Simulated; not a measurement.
# Ge3H (hydrogen-terminated (111) film, 6 layers): the gap up the ladder of methods

Aim: the gap of Ge3H (hydrogen-terminated (111) film, 6 layers) at several levels of theory on one structure, with the time that each takes.

Method: density functionals, hybrids and G0W0, plane waves, PAW.

Report form: the programs' logs are mostly left out.

In doubt: masses and optical values from hybrid runs of this build are listed as unsure, which bears on the screening that GW takes from such a start.

### 1. Starting point

The cell holds 8 atoms: 6 Ge and 2 H. Its edges and angles: a = 4.001 Å, b = 4.001 Å, c = 43.900 Å, α = 90.0°, β = 90.0°, γ = 120.0°. It derives from Ge. Vacuum lies along c.

The structure was relaxed with PBEsol (ions only). The runs that relaxed it are not among those shown. The Coulomb interaction is cut off across the vacuum.

The logs state that the PAW files were generated under PBE.

### 2. PBEsol on the 6×6×1 mesh

Levels along a band path and on the mesh show where this functional puts the band edges.

This step: DFT, PBEsol, plane waves, PAW; PAW set soft_1.

input.yaml reads:

```yaml
crystal:
  lattice:
    - [4.000810168, 0.0, 0.0]
    - [-2.000405084, 3.4648032412, 0.0]
    - [0.0, 0.0, 43.9]
  atoms:
    - { symbol: Ge, position: [0.3333333333, 0.6666666667, 0.4172375735] }
    - { symbol: Ge, position: [0.0, 0.0, 0.4350418714] }
    - { symbol: Ge, position: [0.0, 0.0, 0.4906877704] }
    - { symbol: Ge, position: [0.6666666667, 0.3333333333, 0.5093122296] }
    - { symbol: Ge, position: [0.6666666667, 0.3333333333, 0.5649581286] }
    - { symbol: Ge, position: [0.3333333333, 0.6666666667, 0.5827624265] }
    - { symbol: H, position: [0.3333333333, 0.6666666667, 0.3818705692] }
    - { symbol: H, position: [0.3333333333, 0.6666666667, 0.6181294308] }
  periodic: [true, true, false]
kpoints:
  mp_grid: { grid: [6, 6, 1] }
  band_path:
    path:
      - [0, 0, 0]
      - [0.5, 0, 0]
      - [0.3333333333333, 0.3333333333333, 0]
      - [0, 0, 0]
    npoints: 10
hamiltonian:
  xc: pbesol
  pseudopotentials: { kind: paw, paw: { folder: soft_1 }, xc_functional: pbe }
scf:
  occupations: { method: fermi_dirac, width: 0.02 }
  n_extra_bands: 6
output:
  eigenvalues: true
  forces: true
  stress: true
  write_density: true
  write_potential: true
  elf: true
  volumetric_format: npy
```

On the command line:

```bash
$ dft run input.yaml --threads 3 --pin off --max-ram 92160MiB --backend cuda --events-out ev --progress --plain --runs-dir out --devices 1 --max-vram 13GiB
```

The job ended after 14 s (1 × NVIDIA H100 80GB HBM3 (shared by 6 runs) with 3 threads of AMD EPYC 7R13 (Zen 3), shared host; peak memory 1.1 GiB).

Numbers from this step:

```
filled bands                    : 43
gap                             : 0.4783 eV
valence top at                  : Γ
conduction bottom at            : Γ
least direct gap                : 0.4783 eV
cell height                     : 43.90 Å
thickness between outer atoms   : 10.37 Å
ionisation potential (top face) : 4.400 eV
electron affinity (top face)    : 3.922 eV
```

Over mesh and path the gap is 0.478 eV, direct, at k = Γ. The program's warnings for this run: xc potential rough in thin density.

### 3. PBEsol+SOC on the 6×6×1 mesh

This run has two-component orbitals with spin-orbit coupling.

This step: DFT, PBEsol with spin-orbit coupling, plane waves, PAW; PAW set soft_1.

Edit input.yaml of step 2 so:

```diff
@@ -18,14 +18,13 @@
   band_path:
-    path:
-      - [0, 0, 0]
-      - [0.5, 0, 0]
-      - [0.3333333333333, 0.3333333333333, 0]
-      - [0, 0, 0]
-    npoints: 10
+    path: [[0.0, 0.0, 0.0], [0.5, 0.0, 0.0], [0.3333333333, 0.3333333333, 0.0]]
+    npoints: 1
 hamiltonian:
   xc: pbesol
-  pseudopotentials: { kind: paw, paw: { folder: soft_1 }, xc_functional: pbe }
+  pseudopotentials: { kind: paw_fr, paw: { folder: soft_1 }, xc_functional: pbe }
 scf:
   occupations: { method: fermi_dirac, width: 0.02 }
-  n_extra_bands: 6
+  n_extra_bands: 12
+magnetization:
+  noncollinear: true
+  spin_orbit: true
 output:
@@ -34,5 +33 @@
   stress: true
-  write_density: true
-  write_potential: true
-  elf: true
-  volumetric_format: npy
```

Run time: 15 s. Hardware: 1 × NVIDIA H100 80GB HBM3 (shared by 6 runs) with 3 threads; peak memory 1.2 GiB; 10 s of CPU time.

This step gave:

| Item | Value |
| --- | --- |
| gap | 0.3823 eV |
| valence top at | Γ |
| conduction bottom at | Γ |
| least direct gap | 0.3823 eV |
| cell height | 43.90 Å |
| thickness between outer atoms | 10.37 Å |
| ionisation potential (top face) | 4.302 eV |
| electron affinity (top face) | 3.920 eV |

Over mesh and listed points the gap is 0.382 eV, direct, at k = Γ. PBEsol+SOC against PBEsol: 0.382 − 0.478 = −0.096 eV, with the same mesh, set of files (read in its fully relativistic form for the spin-orbit run) and cutoff, and both edges at the same k points. The spin-orbit run sees mesh and listed points alone, so its gap is an upper bound: the coupling can move an edge off these points, and the change over the zone, its sign included where it is small, is not known.

### 4. HSE06 on the 6×6×1 mesh

HSE06 mixes in a quarter of exact exchange at short range.

This step: DFT, HSE06, plane waves, PAW; PAW set soft_1.

Edit input.yaml of step 3 so:

```diff
@@ -21,13 +21,8 @@
 hamiltonian:
-  xc: pbesol
-  pseudopotentials: { kind: paw_fr, paw: { folder: soft_1 }, xc_functional: pbe }
+  xc: hse06
+  pseudopotentials: { kind: paw, paw: { folder: soft_1 } }
 scf:
-  occupations: { method: fermi_dirac, width: 0.02 }
-  n_extra_bands: 12
-magnetization:
-  noncollinear: true
-  spin_orbit: true
+  occupations: { method: fixed }
+  n_extra_bands: 6
 output:
   eigenvalues: true
-  forces: true
-  stress: true
```

Elapsed: 53 s, on 1 × NVIDIA H100 80GB HBM3 (shared by 6 runs) with 3 threads; peak memory 1.9 GiB; 61 s of CPU time.

Numbers from this step:

```yaml
gap: 1.192 eV
valence_top_at: Γ
conduction_bottom_at: Γ
least_direct_gap: 1.192 eV
ionisation_potential_top_face: 4.757 eV
electron_affinity_top_face: 3.565 eV
exact_exchange_fraction: 0.25
```

Over mesh and listed points the gap is 1.192 eV, direct, at k = Γ. HSE06 against PBEsol: 1.192 − 0.478 = +0.714 eV, with the same mesh, files and cutoff, and both edges at the same k points.

### 5. G0W0@PBEsol, 6×6×1 mesh, 897 empty bands, screening to 75 eV, PAW set soft_1 files

G0W0 replaces the xc potential by a self-energy built once from the orbitals of the start. Levels are corrected in the window of bands that the input names, at points of the mesh.

This step: G0W0 on PBEsol, plane waves, PAW; PAW set soft_1.

Edit input.yaml of step 4 so:

```diff
@@ -17,12 +17,13 @@
   mp_grid: { grid: [6, 6, 1] }
-  band_path:
-    path: [[0.0, 0.0, 0.0], [0.5, 0.0, 0.0], [0.3333333333, 0.3333333333, 0.0]]
-    npoints: 1
 hamiltonian:
-  xc: hse06
-  pseudopotentials: { kind: paw, paw: { folder: soft_1 } }
+  xc: pbesol
+  pseudopotentials: { kind: paw, paw: { folder: soft_1 }, xc_functional: pbe }
 scf:
   occupations: { method: fixed }
-  n_extra_bands: 6
-output:
-  eigenvalues: true
+  convergence: { dr2_threshold: 1.0e-10 }
+gw:
+  n_empty_bands: 897
+  ecut_chi: 75.0
+  qp_bands: [v2, c2]
+  qp_kpoints: band_edges
+  screening: { model: contour_deformation }
```

The job ended after 69 s (1 × NVIDIA H100 80GB HBM3 (shared by 6 runs) with 3 threads; peak memory 3.6 GiB; 1.7 min of CPU time).

Numbers from this step:

```yaml
bands_summed: 940
plane_waves_in_the_screening_matrix: 871
g0w0_gap_over_the_corrected_points: 1.154 eV
k_of_the_valence_top: 0, 0, 0
k_of_the_conduction_bottom: 0, 0, 0
starting_gap_on_the_mesh: 0.4783 eV
z_at_the_valence_top: 0.7180
z_at_the_conduction_bottom: 0.7235
least_direct_g0w0_gap_over_the_corrected_points: 1.154 eV
```

Over 5 of 7 irreducible mesh points the G0W0 gap is 1.154 eV, direct, at k = Γ. The PBEsol gap of this run on the mesh is 0.478 eV. The two states that bound the G0W0 gap lie that far apart at the start, so the correction of the gap is 1.154 − 0.478 = +0.676 eV.

### 6. G0W0@HSE06, 6×6×1 mesh, 417 empty bands, screening to 45 eV, PAW set soft_1 files

This step: G0W0 on HSE06, plane waves, PAW; PAW set soft_1.

Edit input.yaml of step 5 so:

```diff
@@ -18,10 +18,9 @@
 hamiltonian:
-  xc: pbesol
-  pseudopotentials: { kind: paw, paw: { folder: soft_1 }, xc_functional: pbe }
+  xc: hse06
+  pseudopotentials: { kind: paw, paw: { folder: soft_1 } }
 scf:
   occupations: { method: fixed }
-  convergence: { dr2_threshold: 1.0e-10 }
 gw:
-  n_empty_bands: 897
-  ecut_chi: 75.0
+  n_empty_bands: 417
+  ecut_chi: 45
   qp_bands: [v2, c2]
```

Elapsed: 2.2 min, on 1 × NVIDIA H100 80GB HBM3 (shared by 6 runs) with 3 threads; peak memory 3.1 GiB.

Numbers from this step:

```
bands summed                                    : 460
plane waves in the screening matrix             : 409
G0W0 gap over the corrected points              : 1.616 eV
k of the valence top                            : 0, 0, 0
k of the conduction bottom                      : 0, 0, 0
starting gap on the mesh                        : 1.192 eV
Z at the valence top                            : 0.7752
Z at the conduction bottom                      : 0.7789
least direct G0W0 gap over the corrected points : 1.616 eV
```

Over 5 of 7 irreducible mesh points the G0W0 gap is 1.616 eV, direct, at k = Γ. The HSE06 gap of this run on the mesh is 1.192 eV. The two states that bound the G0W0 gap lie that far apart at the start, so the correction of the gap is 1.616 − 1.192 = +0.424 eV. G0W0@HSE06 against G0W0@PBEsol with 940 bands: 1.616 − 1.154 = +0.462 eV. The runs also differ in empty bands (897 and 417) and screening cutoff (eV) (75.0 and 45), so how much of this comes from the start alone is not known.

### 7. Gap and time by level

Each gap is the least one over the points named; times are wall times on shared hosts, not benchmarks. A G0W0 time includes the run's own self-consistent start. Runs with listed points see these and the mesh alone, so an edge that moves elsewhere is missed. Rows marked * are further runs, not shown as steps, whose inputs differ from the G0W0 step on the same start in the columns given; solver thresholds can differ too.

```
       level   mesh       files, cutoff  bands summed, screening                          points  gap (eV)  valence top  conduction bottom  least direct gap (eV)     time
      PBEsol  6×6×1  soft_1 PAW, 420 eV                        -                   mesh and path     0.478            Γ                  Γ                  0.478     14 s
  PBEsol+SOC  6×6×1  soft_1 PAW, 420 eV                        -          mesh and listed points     0.382            Γ                  Γ                  0.382     15 s
       HSE06  6×6×1  soft_1 PAW, 420 eV                        -          mesh and listed points     1.192            Γ                  Γ                  1.192     53 s
G0W0@PBEsol*  6×6×1  soft_1 PAW, 420 eV               405, 41 eV  5 of 7 irreducible mesh points     1.069            Γ                  Γ                  1.069     41 s
 G0W0@PBEsol  6×6×1  soft_1 PAW, 420 eV               940, 75 eV  5 of 7 irreducible mesh points     1.154            Γ                  Γ                  1.154     69 s
  G0W0@HSE06  6×6×1  soft_1 PAW, 420 eV               460, 45 eV  5 of 7 irreducible mesh points     1.616            Γ                  Γ                  1.616  2.2 min
```

### 8. Results

| Property | Result |
| --- | --- |
| PBEsol, over mesh and path | 0.478 eV |
| PBEsol+SOC, over mesh and listed points | 0.382 eV |
| HSE06, over mesh and listed points | 1.192 eV |
| G0W0@PBEsol (940 bands, 6×6×1), over 5 of 7 irreducible mesh points | 1.154 eV |
| G0W0@HSE06, over 5 of 7 irreducible mesh points | 1.616 eV |
| known limits | finite bands, screening cutoff and k mesh; no spin-orbit coupling in G0W0 |

**Reading.** The rows run from 0.382 eV (PBEsol+SOC) to 1.616 eV (G0W0@HSE06). They differ in bands and screening cutoff of G0W0 and the points over which the gap was sought as well as in level, so only pairs that share these are like for like. PBEsol+SOC against PBEsol: 0.382 − 0.478 = −0.096 eV, with the same mesh, set of files (read in its fully relativistic form for the spin-orbit run) and cutoff, and both edges at the same k points. The spin-orbit run sees mesh and listed points alone, so its gap is an upper bound: the coupling can move an edge off these points, and the change over the zone, its sign included where it is small, is not known. HSE06 against PBEsol: 1.192 − 0.478 = +0.714 eV, with the same mesh, files and cutoff, and both edges at the same k points. G0W0@PBEsol (940 bands, 6×6×1) moves the gap of its own start on the mesh by 1.154 − 0.478 = +0.676 eV, between the same two levels. Both edges that PBEsol shows over mesh and path lie at k points where levels were corrected. Levels at other points were not corrected, so a lower G0W0 gap elsewhere in the zone is not ruled out. G0W0@HSE06 moves the gap of its own start on the mesh by 1.616 − 1.192 = +0.424 eV, between the same two levels. Both edges that HSE06 shows over mesh and listed points lie at k points where levels were corrected. Levels at other points were not corrected, so a lower G0W0 gap elsewhere in the zone is not ruled out. What spin-orbit coupling does to the G0W0 levels was not computed, so no sum with the G0W0 gap is formed. For G0W0@PBEsol: from 405 bands and 41 eV to 940 bands and 75 eV the gap moves by 1.154 − 1.069 = +0.085 eV; bands and screening cutoff rise together, so their parts are not told apart. Two runs can't test a law of convergence, so the limit is not known. The other G0W0 rows are shown at one basis each (460 bands), so their distance from the limit is not known here. The G0W0 runs are scalar-relativistic. No pair of G0W0 runs that differ in the mesh alone is shown (6×6×1 is a supercell whose nearest images lie 24 Å apart), so the error from the mesh is not known here. G0W0 is shown with one set of atomic data (soft_1 PAW), so the error from the files is not known here.

[Paths, hosts, dates, memory and timing lines, banners, echoed tables and standing remarks are left out of the program output.]

[Logs are printed without paths, hosts, clocks, repeated set-up lines and the standing remarks that a program may print on its own settings, such as how far it seeks lower states.]

[Runs of the session that timed out or met a known fault of the program may be left out.]

[Cells called generated may have been cut or substituted from an entry of the Crystallography Open Database or the Materials Project.]

[Hosts, paths, dates, database ids (printed as entryN), source tags and the programs' standing remarks are cut or masked in the printed files.]
